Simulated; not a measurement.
# 1T-VS2 monolayer in a perpendicular field, part 3 of 3

What dipole does a perpendicular field induce in the 1T-VS2 monolayer? A positive field points along +c.

Plane-wave DFT, PBE+U-D3(BJ), built-in PAW.

So far, work function, upper face (eV): step 3 (single point, field 0) 6.24.

### Step 7. Atoms held, field -0.2 V/Å

The input, input.yaml:

```yaml
crystal:
  lattice:
    - [3.3151873557, 0.0, 0.0]
    - [-1.6575936779, 2.8710364684, 0.0]
    - [0.0, 0.0, 20.9360748816]
  atoms:
    - { symbol: S, position: [0.6666666667, 0.3333333333, 0.4298800062], spin: -0.22 }
    - { symbol: V, position: [0.0, 0.0, 0.5], spin: 1.6 }
    - { symbol: S, position: [0.3333333333, 0.6666666667, 0.5701199938], spin: -0.22 }
magnetization:
  spin_polarized: true
kpoints:
  mp_grid: { grid: [18, 18, 1] }
  band_path:
    path: [[0, 0, 0], [0.5, 0, 0], [0.33333333, 0.33333333, 0], [0, 0, 0]]
    npoints: 16
hamiltonian:
  xc: pbe
  dispersion: d3bj
  hubbard: { sites: [{ species: V, l: d, u_eff: 4.0 }] }
scf:
  occupations: { method: fermi_dirac, width: 0.02585 }
  convergence: { dr2_threshold: 1.0e-10 }
efield:
  axis: 3
  dipole_correction: true
  ramp_position: 0.97
  ramp_width: 0.06
  amplitude: -0.2
output:
  write_potential: true
  write_density: true
  volumetric_format: npy
```

Launch:

```sh
dft run input.yaml --threads 2 --pin off --max-ram 3072MiB --backend cpu --events-out ev --progress --plain --runs-dir out
```

Numbers of over 12 decimals in the logs are rounded to 6 here.

The program printed:

```text
S: projections on atomic orbitals take those of the free atom [Ne] 3s2 3p4, of charge +0.00 (hamiltonian.pseudopotentials.projection_atoms); the dataset's partial waves leave at most 1.6e-7 of an orbital's norm unspanned inside its sphere
V: projections on atomic orbitals take those of the free atom [Ne] 3s2 3p6 3d3 4s2, of charge +0.00 (hamiltonian.pseudopotentials.projection_atoms); the dataset's partial waves leave at most 5.8e-7 of an orbital's norm unspanned inside its sphere
Engine: dft, aarch64-unknown-linux-gnu
Pseudopotentials: kind: paw
Pseudopotential: S, paw, valence charge 6, recommended cutoff 420 eV (normal), S.paw
Pseudopotential: V, paw, valence charge 13, recommended cutoff 420 eV (normal), V.paw
Functional definition: PBE
  parameter kappa = 0.804
  parameter beta = 0.066725
  exchange = pbe_x(kappa = kappa, mu = beta*pi^2/3)
  correlation = pbe_c(beta = beta)
Crystal: 3 atoms, lattice volume = 199.270 Å³
Basis set: ecut = 420 eV, 3981 PW (Γ)
Bands: 18, of which v1, the nominal top of the filled ones, is band 13 counted from 1 (12 counted from 0)
Symmetry: 6 space group operations
k-points: 37 of 324 (time reversal used)
Non-local potential: S, projectors of the file, l = 0: 2, l = 1: 2, l = 2: 2
Non-local potential: V, projectors of the file, l = 0: 3, l = 1: 2, l = 2: 3, l = 3: 1
PAW form: soft (Blöchl's): semilocal exchange-correlation on the pseudo side does not see the compensation charge
PAW one-centre angular grid: S, 110 points (default); XC on 64 Gauss nodes
PAW one-centre angular grid: V, 590 points (default); XC on 64 Gauss nodes
Initial density: superposition of atomic densities (neutral atoms: chi_scale 0, normalization atom, screened)
Starting moments: Σ|m| = 2.04 μB on 3 of 3 sites
Initial wavefunctions: pseudopotential atomic-orbital guess
Functional: x = pbe(κ = 0.804, μ = 0.219515), c = pbe(β = 0.066725)
SCF iter   1: F=—  HF=-4716.299636 eV  |F-HF|=—  |Δ(HF+E_count)|=         —  Δρ=3.02e-2 (↑3.02e-2 ↓1.67e-2)  dr2=4.85e0  dr2_m=1.95e-1  M=1.000 μB ∫|m|=1.716 μB  β_m=0.30  ethr=3.10e-3  p=-0.054 e·Å  D=-4.88e-2 V/Å  ΔV_dip=1.02 eV  dr2_dipole=1.06e-4  V_vac-E_F(+/−)=5.10/7.84 eV  ⟨swp⟩=10.6  Hψ=9601  notcnv=0
efield: sawtooth ramp at fractional position 0.9700 (set: `efield.ramp_position`, or a place that a band, a saddle search or an elastic batch's reference lends), width 0.0600; the density the first Hamiltonian is built on has a dipole p = -0.054 e·Å; the dipole correction subtracts the counter field D = -4.88e-2 V/Å, which shifts the + side's vacuum level by +1.02 eV against the − side's; the planar-averaged density in the ramp window peaks in size at 1.5e-6 e/Å³
[...]
WARN: The output density's exchange-correlation potential varies sharply where the density is thin. Do not read a vacuum level from v_tot or v_xc, or from such a field of the output density. On a cell that repeats whose density bears no net charge and no dipole along the vacuum's axis use v_es (v_loc + v_h of the components); under efield.dipole_correction with no amplitude use v_es + v_field, which holds any externa [...]
WARN: the run was ended behind the SCF: a stop ahead of an NSCF pass. The result of record stands; what else was asked for is given out only as far as it was finished by then, or is formed of that. The run will not end as completed
SCF converged after 2 iterations
Stability not told: the lowest value that the SCF's own minimisation read on its close, 1.0e-1 (residual 1.5e-4), is positive but too near zero to vouch for directions that it does not look along: no lower mode is shown, and none is ruled out
Magnetization: 1.1622 μB (13.0811 up, 11.9189 down)
Absolute magnetization: 2.3140 μB (∫|ρ↑−ρ↓|, with the PAW one-centre terms)
Spin contamination: 0.3237 ħ² per cell (⟨S²⟩ above its minimum at these occupations)
Per-site moments (μB) at R_I (Å): [(-0.224700, 0.995025), (1.495508, 0.995025), (-0.221707, 0.995025)]
Free energy (F): -4716.137678 eV
Harris-Foulkes:  -4716.137678 eV  (|F-HF|=1.18e-11)
Internal energy: -4716.136292 eV  (E = F + TS)
E sigma→0 (E₀):  -4716.136985 eV
Entropy (-TS):   -0.001386 eV (-0.462 meV/atom)
Fermi energy:    -2.366315 eV
Dipole field:    D = -0.046497 V/Å  (p = -0.051204 e·Å, saw-weighted, corrected)
Work function:   not extracted (applied field tilts the vacuum); planar V_es + V_field profile in the machine report
Levels:          The Fermi level and band energies are counted from a zero that moves with the ramp; work functions are not
--- Per-component energies (eV) ---
  E_band       = -497.699580
  E_kinetic    = 546.024722
  E_local      = -15162.657257  (includes V_loc(G=0)·N_el)
  E_nonlocal   = 11.541583
  E_hartree    = 7326.602066
  E_xc         = -323.468613
  E_vxc        = -338.500576  (∫ρ·V_xc dr)
  E_hubbard    = 3.091182  (on-site DFT+U / exact-exchange correction)
  E_vhub       = -0.974092  (the Hubbard potential's part of the band-sum identity)
  E_paw        = -2312.822177  (= ΣΔE_a)
  E_vpaw       = -206.330480  (= ΣTr[D̂ρ^β])
  E_aug_tail   = 0.000276  (compensation charges beyond the density's cutoff)
  E_efield     = -0.009050  (sawtooth field / dipole correction)
  E_vefield    = -0.007860  (∫n·V_field dr)
  E_ewald      = 5196.372775
  E_disp       = -0.811799  (pairwise vdW)
  E_smearing   = -0.001386  (= −TS)
  E_closure    = -0.000000  (closes the sum)
  Σ components = -4716.137678   (vs F -4716.137678, Δ=0.00e0)
--- Band table (eV; the first three rows and the last of 182) ---
  k-point 0 ↑: bands = [... 9 lower, -4.2780, -3.7707, -3.5214, -1.5624, -1.5597, -1.1226, 0.9725, 1.2973, ... 1 higher]
  k-point 1 ↑: bands = [... 9 lower, -4.3781, -3.7934, -3.4012, -1.8202, -1.5409, -1.0112, 0.8038, 1.2575, ... 1 higher]
  k-point 2 ↑: bands = [... 9 lower, -4.5083, -3.8306, -3.1855, -2.3173, -1.5010, -0.8753, 0.4284, 1.1561, ... 1 higher]
  k-point 90 ↓: bands = [... 9 lower, -4.6735, -4.6206, -3.9376, 0.3565, 0.8297, 0.9110, 1.9731, 2.0131, ... 1 higher]
Occupation matrices written to <dir>
```

Wall time 7.1 min (2 threads of Arm Neoverse V2, shared host); peak memory 2.5 GiB.

The run was cut off at the time limit after its SCF cycle had converged; no result of it is taken.

### Step 8. Atoms held, field 0.35 V/Å

input.yaml: that of step 7 with these lines changed.

```diff
@@ -28,4 +28,6 @@
   ramp_width: 0.06
-  amplitude: -0.2
+  amplitude: 0.35
 output:
+  dos: { projected: true, e_range: [-6, 5] }
+  bader: true
   write_potential: true
@@ -33 +35,2 @@
   volumetric_format: npy
+  elf: true
```

The program printed:

```text
S: projections on atomic orbitals take those of the free atom [Ne] 3s2 3p4, of charge +0.00 (hamiltonian.pseudopotentials.projection_atoms); the dataset's partial waves leave at most 1.6e-7 of an orbital's norm unspanned inside its sphere
V: projections on atomic orbitals take those of the free atom [Ne] 3s2 3p6 3d3 4s2, of charge +0.00 (hamiltonian.pseudopotentials.projection_atoms); the dataset's partial waves leave at most 5.8e-7 of an orbital's norm unspanned inside its sphere
Engine: dft, aarch64-unknown-linux-gnu
Pseudopotentials: kind: paw
Pseudopotential: S, paw, valence charge 6, recommended cutoff 420 eV (normal), S.paw
Pseudopotential: V, paw, valence charge 13, recommended cutoff 420 eV (normal), V.paw
Functional definition: PBE
  parameter kappa = 0.804
  parameter beta = 0.066725
  exchange = pbe_x(kappa = kappa, mu = beta*pi^2/3)
  correlation = pbe_c(beta = beta)
Crystal: 3 atoms, lattice volume = 199.270 Å³
Basis set: ecut = 420 eV, 3981 PW (Γ)
Bands: 18, of which v1, the nominal top of the filled ones, is band 13 counted from 1 (12 counted from 0)
Symmetry: 6 space group operations
k-points: 37 of 324 (time reversal used)
Non-local potential: S, projectors of the file, l = 0: 2, l = 1: 2, l = 2: 2
Non-local potential: V, projectors of the file, l = 0: 3, l = 1: 2, l = 2: 3, l = 3: 1
PAW form: soft (Blöchl's): semilocal exchange-correlation on the pseudo side does not see the compensation charge
PAW one-centre angular grid: S, 110 points (default); XC on 64 Gauss nodes
PAW one-centre angular grid: V, 590 points (default); XC on 64 Gauss nodes
Initial density: superposition of atomic densities (neutral atoms: chi_scale 0, normalization atom, screened)
Starting moments: Σ|m| = 2.04 μB on 3 of 3 sites
Initial wavefunctions: pseudopotential atomic-orbital guess
Functional: x = pbe(κ = 0.804, μ = 0.219515), c = pbe(β = 0.066725)
SCF iter   1: F=—  HF=-4716.303351 eV  |F-HF|=—  |Δ(HF+E_count)|=         —  Δρ=2.99e-2 (↑2.99e-2 ↓1.66e-2)  dr2=4.74e0  dr2_m=1.92e-1  M=1.000 μB ∫|m|=1.723 μB  β_m=0.30  ethr=3.10e-3  p=0.118 e·Å  D=1.07e-1 V/Å  ΔV_dip=-2.24 eV  dr2_dipole=3.58e-3  V_vac-E_F(+/−)=8.80/4.69 eV  ⟨swp⟩=10.7  Hψ=9615  notcnv=0
efield: sawtooth ramp at fractional position 0.9700 (set: `efield.ramp_position`, or a place that a band, a saddle search or an elastic batch's reference lends), width 0.0600; the density the first Hamiltonian is built on has a dipole p = 0.118 e·Å; the dipole correction subtracts the counter field D = 1.07e-1 V/Å, which shifts the + side's vacuum level by -2.24 eV against the − side's; the planar-averaged density in the ramp window peaks in size at 7.0e-4 e/Å³
preconditioner: auto → none  [metal: Δε(μ)=0.056 eV  Ē_g=8.609 eV  σ=0.026 eV  W_gap=0.44  n_scr=12 (ndim 8)  ℏωp=10.8 eV  f_vac=0.675  D(μ)=0.81/eV (n_scr^D=4)  sad-step TF]
[...]
SCF iter   9: F=—  HF=-4715.903039 eV  |F-HF|=—  |Δ(HF+E_count)|=   9.66e-3  Δρ=1.73e-3 (↑1.73e-3 ↓8.45e-4)  dr2=1.26e-2  dr2_m=5.19e-4  M=1.052 μB ∫|m|=2.547 μB  β_m=1.00  ethr=2.21e-5  p=0.090 e·Å  D=8.16e-2 V/Å  ΔV_dip=-1.71 eV  dr2_dipole=1.58e-6  V_vac-E_F(+/−)=8.34/3.71 eV  ⟨swp⟩=1.3  Hψ=1362  notcnv=0  defer=37  κ⁻¹=2.2e-7(r=8)
SCF iter  10: F=—  HF=-4715.910778 eV  |F-HF|=—  |Δ(HF+E_count)|=   7.74e-3  Δρ=1.79e-3 (↑1.79e-3 ↓7.42e-4)  dr2=3.98e-3  dr2_m=8.01e-4  M=1.044 μB ∫|m|=2.529 μB  β_m=0.30  ethr=2.21e-5  p=0.089 e·Å  D=8.11e-2 V/Å  ΔV_dip=-1.70 eV  dr2_dipole=2.73e-6  V_vac-E_F(+/−)=8.29/3.66 eV  ⟨swp⟩=2.1  Hψ=1768  notcnv=0  defer=37  κ⁻¹=2.7e-7(r=8)
[...]
spin-set hold was let go at iteration 30 (at or past its limit, not by a criterion on the site moments or on the charge that they waited for): the magnetisation degrees of freedom join the quasi-Newton model from the next iteration; the mixer history was flushed
[...]
SCF iter  44: F=—  HF=-4716.023906 eV  |F-HF|=—  |Δ(HF+E_count)|=   1.91e-8  Δρ=4.65e-7 (↑4.49e-7 ↓4.65e-7)  dr2=4.63e-9  dr2_m=2.21e-11  M=1.001 μB ∫|m|=1.947 μB  β_m=1.20  ethr=7.98e-12  p=0.090 e·Å  D=8.17e-2 V/Å  ΔV_dip=-1.71 eV  dr2_dipole=9.58e-10  V_vac-E_F(+/−)=7.99/3.37 eV  ⟨swp⟩=2.4  Hψ=2511  notcnv=0  defer=37  κ⁻¹=4.8e-5(r=8)
SCF iter  45: F=—  HF=-4716.023906 eV  |F-HF|=—  |Δ(HF+E_count)|=  1.19e-10  Δρ=3.62e-7 (↑3.62e-7 ↓3.45e-7)  dr2=2.40e-9  dr2_m=4.58e-11  M=1.001 μB ∫|m|=1.947 μB  β_m=1.20  ethr=7.98e-12  p=0.090 e·Å  D=8.16e-2 V/Å  ΔV_dip=-1.71 eV  dr2_dipole=5.09e-10  V_vac-E_F(+/−)=7.99/3.37 eV  ⟨swp⟩=2.2  Hψ=1708  notcnv=0  defer=37  κ⁻¹=1.2e-4(r=8)
SCF iter  46: F=—  HF=-4716.023906 eV  |F-HF|=—  |Δ(HF+E_count)|=   1.25e-9  Δρ=2.12e-7 (↑2.12e-7 ↓1.74e-7)  dr2=1.61e-10  dr2_m=2.27e-12  M=1.001 μB ∫|m|=1.946 μB  β_m=1.20  ethr=7.98e-12  p=0.090 e·Å  D=8.17e-2 V/Å  ΔV_dip=-1.71 eV  dr2_dipole=1.16e-13  V_vac-E_F(+/−)=7.99/3.37 eV  ⟨swp⟩=2.6  Hψ=1863  notcnv=0  defer=37  κ⁻¹=1.4e-5(r=8)
SCF iter  47: F=—  HF=-4716.023906 eV  |F-HF|=—  |Δ(HF+E_count)|=  1.72e-10  Δρ=1.31e-7 (↑1.31e-7 ↓7.65e-8)  dr2=9.31e-11  dr2_m=2.96e-12  M=1.001 μB ∫|m|=1.946 μB  β_m=1.20  ethr=1.00e-12  p=0.090 e·Å  D=8.17e-2 V/Å  ΔV_dip=-1.71 eV  dr2_dipole=4.12e-17  V_vac-E_F(+/−)=7.99/3.37 eV  ⟨swp⟩=7.4  Hψ=4411  notcnv=0  κ⁻¹=1.3e-4(r=8)
SCF iter  48: F=-4716.023906 eV  HF=-4716.023906 eV  |F-HF|=1.82e-11  |Δ(HF+E_count)|=  1.26e-10  Δρ=4.29e-8 (↑4.29e-8 ↓3.96e-8)  dr2=5.26e-12  dr2_m=3.33e-13  M=1.001 μB ∫|m|=1.946 μB  ethr=1.00e-12  p=0.090 e·Å  D=8.17e-2 V/Å  ΔV_dip=-1.71 eV  dr2_dipole=1.36e-18  V_vac-E_F(+/−)=7.99/3.37 eV  ⟨swp⟩=2.1  Hψ=2563  notcnv=0
SCF 1 converged in 48 iterations: F = -4716.023906 eV  dr2 = 5.26e-12
[...]
Symmetry: 2 space group operations
k-points: 91 of 324 (time reversal used)
[...]
Starting moments: Σ|m| = 2.04 μB on 3 of 3 sites; this step starts from the density that it was given
[...]
efield: sawtooth ramp at fractional position 0.9700 (kept from the solve that this one continues, or follows in the run), width 0.0600; the density the first Hamiltonian is built on has a dipole p = 0.090 e·Å; the dipole correction subtracts the counter field D = 8.17e-2 V/Å, which shifts the + side's vacuum level by -1.71 eV against the − side's; the planar-averaged density in the ramp window peaks in size at 1.3e-6 e/Å³
[...]
```

Wall time 2.4 min (2 threads); peak memory 1.5 GiB.

The run was cut off at the time limit after its SCF cycle had converged; no result of it is taken.

### Step 9. Response, atoms held

This step: plane-wave DFT, PBE+U-D3(BJ), built-in PAW; response to a field along the normal, atoms held.

The dipoles give the slope, and the difference of two potentials shows where the field is screened.

Numbers from this step:

```
equivalent conductor thickness p/(ε₀AE) : 4.867 Å
distance between the outer atoms        : 2.936 Å
```

Dipole of the cell against applied field:

| applied field (V/Å) | dipole of the cell (e·Å) |
| --- | --- |
| -0.100 | -0.0256 |
| 0.000 | -3.1e-7 |
| 0.100 | 0.0256 |
| 0.200 | 0.0512 |

The total moment stays at 1.16 μB for applied field from -0.1 to 0.2 V/Å.

Local field over the applied field, running mean. From the potentials at -0.1 and 0.1 V/Å; running mean over 2.5 Å. Table of local field over applied field by z:

z (Å), local field over applied field and a bar:
```
     4.07      1.000 ##############################
     4.51      0.999 ##############################
     4.94      0.998 ##############################
     5.38      0.994 ##############################
     5.82      0.984 ##############################
     6.25      0.959 #############################
     6.69      0.902 ###########################
     7.12      0.800 ########################
     7.56      0.660 ###################
     8.00      0.505 ###############
     8.43      0.347 ##########
     8.87      0.210 #####
     9.30      0.115 ##
     9.74      0.067 #
    10.18      0.043 
    10.76      0.043 
    11.20      0.067 #
    11.63      0.115 ##
    12.07      0.210 #####
    12.50      0.347 ##########
    12.94      0.505 ###############
    13.38      0.660 ###################
    13.81      0.800 ########################
    14.25      0.902 ###########################
    14.68      0.959 #############################
    15.12      0.984 ##############################
    15.56      0.994 ##############################
    15.99      0.998 ##############################
    16.43      0.999 ##############################
    16.87      1.000 ##############################
```

Electrons, planar mean, per unit field. Induced electron density against z:

z (Å), induced electron density (e/Å³ per V/Å) and a bar from the least value:
```
     4.07    0.00000 ###############
     4.36    0.00000 ###############
     4.80    0.00001 ###############
     5.09    0.00001 ###############
     5.52    0.00003 ###############
     5.82    0.00007 ###############
     6.11    0.00013 ################
     6.54    0.00035 #################
     6.83    0.00065 ##################
     7.12    0.00116 ####################
     7.56    0.00244 ##########################
     7.85    0.00341 ##############################
     8.29    0.00335 ##############################
     8.58    0.00190 #######################
     8.87    0.00091 ###################
     9.30    0.00095 ###################
     9.60    0.00014 ################
     9.89   -0.00073 ############
    10.32   -0.00025 ##############
    10.61    0.00025 ################
    11.05    0.00073 ##################
    11.34   -0.00014 ##############
    11.63   -0.00095 ###########
    12.07   -0.00091 ###########
    12.36   -0.00190 #######
    12.65   -0.00335 
    13.09   -0.00341 
    13.38   -0.00244 ####
    13.81   -0.00116 ##########
    14.10   -0.00065 ############
    14.39   -0.00035 #############
    14.83   -0.00013 ##############
    15.12   -0.00007 ###############
    15.41   -0.00003 ###############
    15.85   -0.00001 ###############
    16.14   -0.00001 ###############
    16.57    0.00000 ###############
    16.87    0.00000 ###############
```

By hand: between -0.1 and 0.1 V/Å the dipole changes by 0.05120 e·Å, a slope of 0.2560 e·Å²/V. A perfect conductor of thickness t has p = ε₀AEt, so t = 180.95 × 0.2560 / 9.518 = 4.87 Å (e/ε₀ = 180.95 V·Å, A in Å²).

The induced dipole is that of a conductor 4.87 Å thick.

### Step 10. What came out

| Quantity | Value |
| --- | --- |
| gap without field | none |
| work function, upper face | 6.24 eV |
| equivalent conductor thickness, atoms held | 4.87 Å |

The induced dipole equals that of a perfect conductor 4.87 Å thick, while the outer atoms lie 2.94 Å apart. There is no gap over 0.03 eV, with or without the field. The magnetic order is the one reached from the typed start; other orders were not compared.

[Logs are printed without paths, hosts, clocks, repeated set-up lines and the standing remarks that a program may print on its own settings, such as how far it seeks lower states.]

[Hosts, paths, dates, database ids (printed as entryN), source tags and the programs' standing remarks are cut or masked in the printed files.]

[Maps of the electrostatic potential energy from the program leave out the sawtooth potential of an applied field or a dipole correction, so their vacuum need not be flat; planar profiles and work functions include it.]
